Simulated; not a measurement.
Computed results, one entry a study.

### Gap series from Rh(100) / 4.0 Å vacuum / Rh(100)

The cell holds 26 atoms: 26 Rh. Its edges and angles: a = 2.689 Å, b = 2.689 Å, c = 63.637 Å, α = 90.0°, β = 90.0°, γ = 90.0°. It derives from Rh. Regions: left lead, 13 atoms (13 Rh); right lead, 13 atoms (13 Rh). Vacuum lies along c.

```yaml
method: plane-wave DFT, PBE, PAW files; density and current solved under bias between two reservoirs (Landauer), atoms on ideal sites; PAW set soft_1 (and 2 further levels or steps)
program: unnamed code
settings_of_one_run: cutoff 420 eV, 7×7×1 k-mesh, Fermi-Dirac occupations, smearing width 0.1 eV, left face Rh(100), right face Rh(100), gap 4 A, plane to plane, PAW set soft 1
cost: 2 runs, 29 min in all on 4 threads of Arm Neoverse V1, shared host (the runs of this entry)
notes: The program’s warnings: xc potential rough in thin density. That is far under a work function; overlap of the surface potentials can’t be assumed to explain it, and resonant states of the two faces may carry the current. On every other k-point the current at 4 Å differs by up to 3.5 % (at 0.8 V), a sign, though no proof, that the mesh serves.
i_v_at_0p4_v_gap_4_a: 0.4522 G0 per cell
i_v_at_0p4_v_gap_5p5_a: 0.04461 G0 per cell
decay_constant_beta_between_the_two_widest_gaps: 1.54 Å⁻¹
apparent_barrier_2beta_2_8m_from_the_widest_gaps: 2.27 eV
```

Between the two widest gaps the current (at 0.4 V) falls by a factor of 4.7 per ångström (β = 1.5 Å⁻¹), an apparent barrier of 2.3 eV. The gaps are counted from plane to plane of nuclei.

[Logs are printed without paths, hosts, clocks, repeated set-up lines and the standing remarks that a program may print on its own settings, such as how far it seeks lower states.]

[Hosts, paths, dates, database ids (printed as entryN), source tags and the programs' standing remarks are cut or masked in the printed files.]
